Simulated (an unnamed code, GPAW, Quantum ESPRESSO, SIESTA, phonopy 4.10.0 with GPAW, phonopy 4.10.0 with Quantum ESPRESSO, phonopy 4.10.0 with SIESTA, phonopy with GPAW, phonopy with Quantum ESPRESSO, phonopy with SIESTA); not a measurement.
## Be2Sn (Fm-3m): modes at Γ in several programs

Wanted: relaxed cell and Γ modes of Be2Sn (Fm-3m), from more than one program.

Method: DFT LDA, scalar-relativistic, plane waves, PseudoDojo norm-conserving pseudopotentials (first level), in Quantum ESPRESSO 7.5.

Most raw output is cut from this account.

The structure was built from a prototype and need not be the compound's stable phase.

## Step 1: The starting structure

It takes space group Fm-3m (No. 225, cubic). The conventional cell has a = 5.875 Å, b = 5.875 Å, c = 5.875 Å, α = 90.00°, β = 90.00°, γ = 90.00°. Nearest to Sn lie 8 Be at 2.54 Å. Nearest to Be lie 4 Sn at 2.54 Å. Farther neighbours are not listed.

## Step 2: A probe with smearing

A cheap run with smearing and empty bands tells whether the crystal has a gap, which sets the smearing width and the k meshes later on.

This step: DFT LDA, scalar-relativistic, plane waves, PAW; PAW set soft_1 (unnamed code).

Contents of input.yaml:

```yaml
crystal:
  lattice:
    - [0.0, 2.93756, 2.93756]
    - [2.93756, 0.0, 2.93756]
    - [2.93756, 2.93756, 0.0]
  atoms:
    - { symbol: Sn, position: [0.0, 0.0, 0.0] }
    - { symbol: Be, position: [0.25, 0.25, 0.25] }
    - { symbol: Be, position: [0.75, 0.75, 0.75] }
kpoints:
  mp_grid: { grid: [6, 6, 6] }
hamiltonian:
  xc: lda
  pseudopotentials: { kind: paw, paw: { folder: soft_1 }, xc_functional: pbe }
scf:
  occupations: { method: gaussian, width: 0.1 }
output:
  forces: true
  stress: true
  eigenvalues: true
```

The run is started by

```console
$ dft run input.yaml --threads 4 --pin off --max-ram 9216MiB --backend cpu --events-out ev --progress --plain --runs-dir out
```

Run time: 0.38 s. Hardware: 4 threads of Intel Xeon at 2.60GHz (Ice Lake), shared host; peak memory 0.35 GiB; 0.89 s of CPU time.

Numbers from this step:

```
pressure          : -6.298 GPa
volume per atom   : 16.90 Å³
gap on the k-mesh : 0 eV
```

No gap opens on this mesh, so smearing is kept; the start stands at -6.3 GPa.

## Step 3: Relaxing the cell, Quantum ESPRESSO LDA

A level has its own equilibrium cell, which is sought here; levels that aren't relaxed below take the first one's cell. Plane waves with PseudoDojo NC potentials: the basis doesn't move with the atoms and converges with the cutoff.

This step: DFT LDA, scalar-relativistic, plane waves, PseudoDojo norm-conserving pseudopotentials (Quantum ESPRESSO 7.5).

Contents of relax.py:

```python
import os
import numpy as np
from ase.io import read, write
from ase.calculators.espresso import Espresso, EspressoProfile
from ase.constraints import FixSymmetry
from ase.optimize import BFGS
from ase.filters import FrechetCellFilter

def calculator(label):
    return Espresso(profile=EspressoProfile(command='mpirun -n 4 pw.x -nk 4', pseudo_dir=os.path.abspath('pseudo')), directory=label,
                    pseudopotentials={'Sn': 'Sn.upf', 'Be': 'Be.upf'}, kpts=(12, 12, 12),
                    input_data=dict(ecutwfc=92.0, ecutrho=368.0, occupations='smearing', smearing='fd', degauss=0.00735, conv_thr=1e-10,
                                    mixing_beta=0.7, electron_maxstep=200, tprnfor=True, tstress=True))

atoms = read('POSCAR')
atoms.set_constraint(FixSymmetry(atoms, symprec=1e-3))
atoms.calc = calculator('relax')
opt = BFGS(FrechetCellFilter(atoms), trajectory='relax.traj')
if not opt.run(fmax=0.002, steps=80):
    raise RuntimeError('relaxation not converged')
print('cell', atoms.cell.cellpar().round(4), 'volume per atom', round(atoms.get_volume() / len(atoms), 4))
```

Contents of POSCAR:

```
Sn Be
 1.0000000000000000
     0.0000000000000000    2.9375599999999999    2.9375599999999999
     2.9375599999999999    0.0000000000000000    2.9375599999999999
     2.9375599999999999    2.9375599999999999    0.0000000000000000
 Sn  Be 
   1   2
Direct
  0.0000000000000000  0.0000000000000000 -0.0000000000000000
  0.2500000000000000  0.2500000000000000  0.2500000000000000
  0.7500000000000000  0.7500000000000000  0.7500000000000000
```

The run is started by

```console
$ python relax.py
```

Step by step:

| step | energy less that of the first step (eV) | volume (Å³) |
| --- | --- | --- |
| 1 | 0.0000 | 50.70 |
| 2 | -0.0171 | 50.23 |
| 3 | -0.0891 | 45.98 |
| 4 | -0.0898 | 46.37 |
| 5 | -0.0898 | 46.34 |

| conventional cell, symmetrised | before | after | change |
| --- | --- | --- | --- |
| a (Å) | 5.875 | 5.702 | -2.9 % |
| b (Å) | 5.875 | 5.702 | -2.9 % |
| c (Å) | 5.875 | 5.702 | -2.9 % |
| volume (Å³/atom) | 16.90 | 15.45 | -8.6 % |

The relaxed structure:

```
Sn Be
1.0
     0.00000    2.85094    2.85094
     2.85094    0.00000    2.85094
     2.85094    2.85094    0.00000
Sn Be
1 2
Direct
  0.00000 0.00000 0.00000
  0.25000 0.25000 0.25000
  0.75000 0.75000 0.75000
```

Worked out from the results:

```yaml
volume_per_atom: 15.45 Å³
```

The cutoff is raised for this step, since the stress converges more slowly than the forces and a low one would shrink the cell.

## Step 4: Forces on displaced atoms, Quantum ESPRESSO LDA (own cell)

At the zone centre all cells move alike, so single atoms of the unit cell are moved, by 0.02 Å along the few directions that symmetry leaves unlike.

Contents of forces.py:

```python
import os
import numpy as np
from ase.io import read, write
from ase.calculators.espresso import Espresso, EspressoProfile
from glob import glob

def calculator(label):
    return Espresso(profile=EspressoProfile(command='mpirun -n 4 pw.x -nk 4', pseudo_dir=os.path.abspath('pseudo')), directory=label,
                    pseudopotentials={'Sn': 'Sn.upf', 'Be': 'Be.upf'}, kpts=(12, 12, 12),
                    input_data=dict(ecutwfc=76.0, ecutrho=304.0, occupations='smearing', smearing='fd', degauss=0.00735, conv_thr=1e-10,
                                    mixing_beta=0.7, electron_maxstep=200, tprnfor=True, tstress=False))

forces = []
for name in sorted(glob('POSCAR-*')):
    atoms = read(name, format='vasp')
    atoms.calc = calculator(name.replace('POSCAR', 'disp'))
    forces.append(atoms.get_forces())
    print(name, 'energy', round(atoms.get_potential_energy(), 6), 'eV  largest force', round(float(abs(forces[-1]).max()), 5), 'eV/A', flush=True)
np.save('forces.npy', np.array(forces))
```

Contents of POSCAR:

```
Sn Be
 1.0000000000000000
     0.0000000000000000    2.8509432999999968    2.8509432999999991
     2.8509433000000013    0.0000000000000000    2.8509433000000000
     2.8509433000000013    2.8509432999999977    0.0000000000000000
 Sn  Be 
   1   2
Direct
  0.0000000000000000  0.0000000000000000  0.0000000000000000
  0.2500000000000000  0.2500000000000000  0.2500000000000000
  0.7500000000000001  0.7500000000000000  0.7500000000000001
```

Contents of displace.py:

```python
import phonopy
from phonopy.interface.calculator import read_crystal_structure, write_supercells_with_displacements

cell, info = read_crystal_structure('POSCAR', interface_mode='vasp')
ph = phonopy.Phonopy(cell, supercell_matrix=[1, 1, 1], primitive_matrix='P')
ph.generate_displacements(distance=0.02)
write_supercells_with_displacements('vasp', ph.supercell, ph.supercells_with_displacements)
ph.save('phonopy_disp.yaml')
print(len(ph.supercells_with_displacements), 'displaced supercells of', len(ph.supercell), 'atoms')
```

The run is started by

```console
$ python displace.py
$ python forces.py
```

The largest force components lie between 0.054 and 0.11 eV/Å.

## Step 5: From forces to phonons, Quantum ESPRESSO LDA (own cell)

Forces over shifts give the constants, symmetry fills in the rest, and the drift of the forces is removed so that the acoustic modes vanish at Γ.

Contents of phonons.py:

```python
import numpy as np
import phonopy

ph = phonopy.load('phonopy_disp.yaml', produce_fc=False, is_nac=False)
f = np.load('forces.npy')
ph.forces = f - f.mean(axis=1, keepdims=True)
ph.produce_force_constants()
ph.symmetrize_force_constants()
ph.run_qpoints([[0, 0, 0]])
print('THz', np.round(ph.qpoints.frequencies[0], 3))
ph.set_irreps([0, 0, 0], degeneracy_tolerance=0.05)
ph.show_irreps()
```

The run is started by

```console
$ python phonons.py
```

Numbers from this step:

```yaml
highest_optical_zone_centre_mode_no_lo_to_term: 365.5 cm⁻¹
lowest_optical_zone_centre_mode: 299.6 cm⁻¹
```

No LO-TO term; unit eigenvectors of the mass-weighted matrix. Modes at Γ, with each element's share of the kinetic energy:

| mode | frequency (cm⁻¹) | symmetry | Sn % | Be % |
| --- | --- | --- | --- | --- |
| 1 | 0.0 | T1u | 87 | 13 |
| 2 | 0.0 | T1u | 87 | 13 |
| 3 | 0.0 | T1u | 87 | 13 |
| 4 | 299.6 | T2g | 0 | 100 |
| 5 | 299.6 | T2g | 0 | 100 |
| 6 | 299.6 | T2g | 0 | 100 |
| 7 | 365.5 | T1u | 13 | 87 |
| 8 | 365.5 | T1u | 13 | 87 |
| 9 | 365.5 | T1u | 13 | 87 |

Displacements in mode 5 (299.6 cm⁻¹), the largest set to 1:
```
Sn1  0.00  0.00  0.00
Be2 -0.05  0.12  1.00
Be3  0.05 -0.12 -1.00
```

Displacements in mode 8 (365.5 cm⁻¹), the largest set to 1:
```
Sn1  0.01 -0.02 -0.15
Be2 -0.05  0.11  1.00
Be3 -0.05  0.11  1.00
```

The lowest optical mode at Γ lies at 300 cm⁻¹.

## Step 6: The level's own cell, GPAW LDA

A level has its own equilibrium cell, which is sought here; levels that aren't relaxed below take the first one's cell. Plane waves don't move with the atoms and converge with the cutoff; the PAW setups add fixed atomic parts.

This step: DFT LDA, scalar-relativistic, plane waves, GPAW PAW setups (GPAW 26.7.0).

Contents of relax.py:

```python
import os
import numpy as np
from ase.io import read, write
from gpaw import GPAW, PW, FermiDirac
from ase.constraints import FixSymmetry
from ase.optimize import BFGS
from ase.filters import FrechetCellFilter

def calculator(label):
    return GPAW(mode=PW(850), xc='LDA', kpts={'size': (12, 12, 12), 'gamma': True}, occupations=FermiDirac(0.1),
                convergence={'forces': 1e-4, 'density': 1e-7}, maxiter=200, txt=label + '.txt')

atoms = read('POSCAR')
atoms.set_constraint(FixSymmetry(atoms, symprec=1e-3))
atoms.calc = calculator('relax')
opt = BFGS(FrechetCellFilter(atoms), trajectory='relax.traj')
if not opt.run(fmax=0.002, steps=80):
    raise RuntimeError('relaxation not converged')
print('cell', atoms.cell.cellpar().round(4), 'volume per atom', round(atoms.get_volume() / len(atoms), 4))
```

POSCAR is that of step 4.

The run is started by

```console
$ mpirun -n 4 gpaw python relax.py
```

Little changed from the start: no atom moved by 0.005 Å and no cell edge by 0.1 %.

Numbers from this step:

```yaml
volume_per_atom: 15.46 Å³
```

Its volume is that of the first level within 0.05 %. The cutoff is raised for this step, since the stress converges more slowly than the forces and a low one would shrink the cell.

## Step 7: Forces on displaced atoms, GPAW LDA (own cell)

Contents of forces.py:

```python
import os
import numpy as np
from ase.io import read, write
from gpaw import GPAW, PW, FermiDirac
from glob import glob
from ase.parallel import parprint, world

def calculator(label):
    return GPAW(mode=PW(650), xc='LDA', kpts={'size': (12, 12, 12), 'gamma': True}, occupations=FermiDirac(0.1),
                convergence={'forces': 1e-4, 'density': 1e-7}, maxiter=200, txt=label + '.txt')

forces = []
for name in sorted(glob('POSCAR-*')):
    atoms = read(name, format='vasp')
    atoms.calc = calculator(name.replace('POSCAR', 'disp'))
    forces.append(atoms.get_forces())
    parprint(name, 'energy', round(atoms.get_potential_energy(), 6), 'eV  largest force', round(float(abs(forces[-1]).max()), 5), 'eV/A', flush=True)
if world.rank == 0:
    np.save('forces.npy', np.array(forces))
```

Contents of POSCAR:

```
Sn Be
 1.0000000000000000
     0.0000000000000000    2.8514068000000017    2.8514068000000004
     2.8514068000000012    0.0000000000000000    2.8514068000000008
     2.8514068000000012    2.8514068000000021    0.0000000000000000
 Sn  Be 
   1   2
Direct
  0.0000000000000000  0.0000000000000000 -0.0000000000000000
  0.2500000000000000  0.2500000000000000  0.2500000000000001
  0.7500000000000001  0.7500000000000000  0.7500000000000000
```

displace.py is that of step 4.

The run is started by

```console
$ python displace.py
$ mpirun -n 4 gpaw python forces.py
```

Worked out from the results:

| Quantity | Value |
| --- | --- |
| net force left over, by displaced cell | 0, 0 eV/Å |

The largest force components lie between 0.054 and 0.11 eV/Å. The forces are taken at 650 eV, well under the cutoff of the relaxation, so they carry a larger basis error.

## Step 8: Force constants by phonopy, GPAW LDA (own cell)

phonons.py is that of step 5.

The run is started by

```console
$ python phonons.py
```

Worked out from the results:

| Item | Value |
| --- | --- |
| highest optical zone-centre mode (no LO-TO term) | 365.1 cm⁻¹ |
| lowest optical zone-centre mode | 298.3 cm⁻¹ |

No LO-TO term; unit eigenvectors of the mass-weighted matrix. The modes at Γ (shares of kinetic energy by element, %):

| mode | frequency (cm⁻¹) | symmetry | Sn % | Be % |
| --- | --- | --- | --- | --- |
| 1 | 0.0 | T1u | 87 | 13 |
| 2 | 0.0 | T1u | 87 | 13 |
| 3 | 0.0 | T1u | 87 | 13 |
| 4 | 298.3 | T2g | 0 | 100 |
| 5 | 298.3 | T2g | 0 | 100 |
| 6 | 298.3 | T2g | 0 | 100 |
| 7 | 365.1 | T1u | 13 | 87 |
| 8 | 365.1 | T1u | 13 | 87 |
| 9 | 365.1 | T1u | 13 | 87 |

The highest optical mode goes from 365.5 cm⁻¹ in the first level to 365.1 cm⁻¹ in its own cell, of the same volume.

## Step 9: Side by side: Quantum ESPRESSO LDA PseudoDojo 76 (own cell) and GPAW LDA 650 (own cell)

Modes are matched by rank at each shared wavevector, so modes of unlike symmetry can be paired where their order differs.

Numbers from this step:

```yaml
root_mean_square_difference: 0.91 cm⁻¹
largest_difference: 1.25 cm⁻¹
```

Mode numbers are those of the first run; the acoustic modes at Γ are left out. Frequencies side by side, by row:

| q (reciprocal lattice) | mode | Quantum ESPRESSO LDA PseudoDojo 76 (own cell) (cm⁻¹) | GPAW LDA 650 (own cell) (cm⁻¹) |
| --- | --- | --- | --- |
| 0 0 0 | 4 | 299.6 | 298.3 |
| 0 0 0 | 5 | 299.6 | 298.3 |
| 0 0 0 | 6 | 299.6 | 298.3 |
| 0 0 0 | 7 | 365.5 | 365.1 |
| 0 0 0 | 8 | 365.5 | 365.1 |
| 0 0 0 | 9 | 365.5 | 365.1 |

The largest difference on the solved modes is 1.25 cm⁻¹, 0.34 % of the first level's highest frequency.

## Step 10: Forces on displaced atoms, SIESTA LDA DZP

Strictly confined atomic orbitals (DZP) keep the basis small; forces then carry an error of the basis and a ripple from the real-space grid.

This step: DFT LDA, numerical atomic orbitals (DZP), PseudoDojo norm-conserving pseudopotentials converted to PSML (SIESTA 5.4.2).

Contents of forces.py:

```python
import os
import numpy as np
from ase.io import read, write
from ase.units import Rydberg
from ase.calculators.siesta import Siesta
from ase.calculators.siesta.parameters import Species
from glob import glob

def calculator(label):
    return Siesta(label='siesta', directory=label, command='mpirun -n 4 siesta < PREFIX.fdf > PREFIX.out', xc='PW92', basis_set='DZP',
                  energy_shift=0.02 * Rydberg, mesh_cutoff=800 * Rydberg, spin='non-polarized', pseudo_path=os.path.abspath('pseudo'), symlink_pseudos=True,
                  species=[Species(symbol=e, basis_set='DZP', pseudopotential=e + '.psml') for e in ['Sn', 'Be']],
                  fdf_arguments={'kgrid.MonkhorstPack': ['12 0 0 0.0', '0 12 0 0.0', '0 0 12 0.0'], 'SCF.DM.Tolerance': 1e-6, 'MaxSCFIterations': 200, 'SCF.MustConverge': True,
                                 'ElectronicTemperature': '0.1 eV', 'SCF.Mixer.Weight': 0.2, 'SCF.Mixer.History': 8, 'Diag.ParallelOverK': True, 'PAO.Polarization.NonPerturbative': True,
                                 'Grid.CellSampling': ['0.5 0.5 0.0', '0.5 0.0 0.5', '0.0 0.5 0.5']})

forces = []
for name in sorted(glob('POSCAR-*')):
    atoms = read(name, format='vasp')
    atoms.calc = calculator(name.replace('POSCAR', 'disp'))
    forces.append(atoms.get_forces())
    print(name, 'energy', round(atoms.get_potential_energy(), 6), 'eV  largest force', round(float(abs(forces[-1]).max()), 5), 'eV/A', flush=True)
np.save('forces.npy', np.array(forces))
```

Contents of POSCAR:

```
Sn Be
 1.0000000000000000
     0.0000000000000000    2.8509432999999968    2.8509432999999991
     2.8509433000000013    0.0000000000000000    2.8509433000000000
     2.8509433000000013    2.8509432999999977    0.0000000000000000
 Sn  Be 
   1   2
Direct
  0.0000000000000000  0.0000000000000000  0.0000000000000000
  0.2500000000000000  0.2500000000000000  0.2500000000000000
  0.7500000000000001  0.7500000000000000  0.7500000000000001
```

displace.py is that of step 7.

The run is started by

```console
$ python displace.py
$ python forces.py
```

Numbers from this step:

```yaml
net_force_left_over_by_displaced_cell: 5.10e-4, 3.20e-4 eV/Å
```

The largest force components lie between 0.051 and 0.10 eV/Å.

## Step 11: Force constants by phonopy, SIESTA LDA DZP

phonons.py is that of step 8.

The run is started by

```console
$ python phonons.py
```

Numbers from this step:

```yaml
highest_optical_zone_centre_mode_no_lo_to_term: 354.8 cm⁻¹
lowest_optical_zone_centre_mode: 285.9 cm⁻¹
```

No LO-TO term; unit eigenvectors of the mass-weighted matrix. The modes at Γ (shares of kinetic energy by element, %):

| mode | frequency (cm⁻¹) | symmetry | Sn % | Be % |
| --- | --- | --- | --- | --- |
| 1 | 0.0 | T1u | 87 | 13 |
| 2 | 0.0 | T1u | 87 | 13 |
| 3 | 0.0 | T1u | 87 | 13 |
| 4 | 285.9 | T2g | 0 | 100 |
| 5 | 285.9 | T2g | 0 | 100 |
| 6 | 285.9 | T2g | 0 | 100 |
| 7 | 354.8 | T1u | 13 | 87 |
| 8 | 354.8 | T1u | 13 | 87 |
| 9 | 354.8 | T1u | 13 | 87 |

The highest optical mode goes from 365 cm⁻¹ in the first level to 355 cm⁻¹ in the same cell.

## Step 12: The two compared: Quantum ESPRESSO LDA PseudoDojo 76 (own cell) and SIESTA LDA DZP

Numbers from this step:

* root-mean-square difference: 12.28 cm⁻¹
* largest difference: 13.7 cm⁻¹

Optical modes, paired by symmetry label. Frequencies side by side, by row:

| q (reciprocal lattice) | mode | Quantum ESPRESSO LDA PseudoDojo 76 (own cell) (cm⁻¹) | SIESTA LDA DZP (cm⁻¹) |
| --- | --- | --- | --- |
| 0 0 0 | 4 | 299.6 | 285.9 |
| 0 0 0 | 5 | 299.6 | 285.9 |
| 0 0 0 | 6 | 299.6 | 285.9 |
| 0 0 0 | 7 | 365.5 | 354.8 |
| 0 0 0 | 8 | 365.5 | 354.8 |
| 0 0 0 | 9 | 365.5 | 354.8 |

The largest difference on the solved modes is 13.7 cm⁻¹, 3.7 % of the first level's highest frequency, on a mode that goes from 300 to 286 cm⁻¹.

## Step 13: All levels side by side

Results are set side by side.

Optical modes at the zone centre, no LO-TO term. Levels:

| level | volume (Å³/atom) | highest (cm⁻¹) | median (cm⁻¹) | lowest optical (cm⁻¹) | imaginary modes |
| --- | --- | --- | --- | --- | --- |
| Quantum ESPRESSO LDA PseudoDojo 76 (own cell) | 15.45 | 365.5 | 332.5 | 299.6 | 0 |
| GPAW LDA 650 (own cell) | 15.46 | 365.1 | 331.7 | 298.3 | 0 |
| SIESTA LDA DZP | 15.45 | 354.8 | 320.3 | 285.9 | 0 |

The highest mode spans 354.8 to 365.5 cm⁻¹ over the rows.

## Step 14: What came out

| Property | Result |
| --- | --- |
| space group after relaxation | Fm-3m |
| highest and lowest optical mode, Quantum ESPRESSO LDA PseudoDojo 76 (own cell) | 366 and 300 cm⁻¹ |
| highest and lowest optical mode, GPAW LDA 650 (own cell) | 365 and 298 cm⁻¹ |
| highest and lowest optical mode, SIESTA LDA DZP | 355 and 286 cm⁻¹ |
| highest optical zone-centre mode (no LO-TO term) (first level) | 365.5 cm⁻¹ |

With Quantum ESPRESSO LDA the optical modes of Be2Sn at the zone centre run from 300 to 365 cm⁻¹, so it is stable at Γ. In the first level's cell, SIESTA LDA DZP misses Quantum ESPRESSO LDA PseudoDojo 76 by 3.4 % of its highest frequency (root mean square). Each in its own relaxed cell, GPAW LDA 650 misses Quantum ESPRESSO LDA PseudoDojo 76 by 0.25 % of its highest frequency (root mean square). GPAW LDA 650 (own cell) and SIESTA LDA DZP stand 3.1 % apart by the same measure. Where modes are paired by rank, a crossing of modes can hide larger changes than these shares show. No row of the table has an imaginary mode at the zone centre; other wavevectors were not solved. These are harmonic frequencies at zero temperature: anharmonic shifts and linewidths and thermal expansion are left out. In a metal the frequencies hang on the k mesh and the smearing, most of all near Kohn anomalies. The unnamed code's run uses PAW files made for PBE under another functional. The structure is a hypothetical one, built on a prototype. The electrons are smeared by 0.1 eV in the forces, which acts like an electron temperature; in a metal or semimetal, modes can move by several per cent with it and with the k mesh.

[Host names and launcher messages were left out of these logs when they were recorded.]

[Logs are printed without paths, hosts, clocks, repeated set-up lines and the standing remarks that a program may print on its own settings, such as how far it seeks lower states.]

[Hosts, paths, dates, database ids (printed as entryN), source tags and the programs' standing remarks are cut or masked in the printed files.]
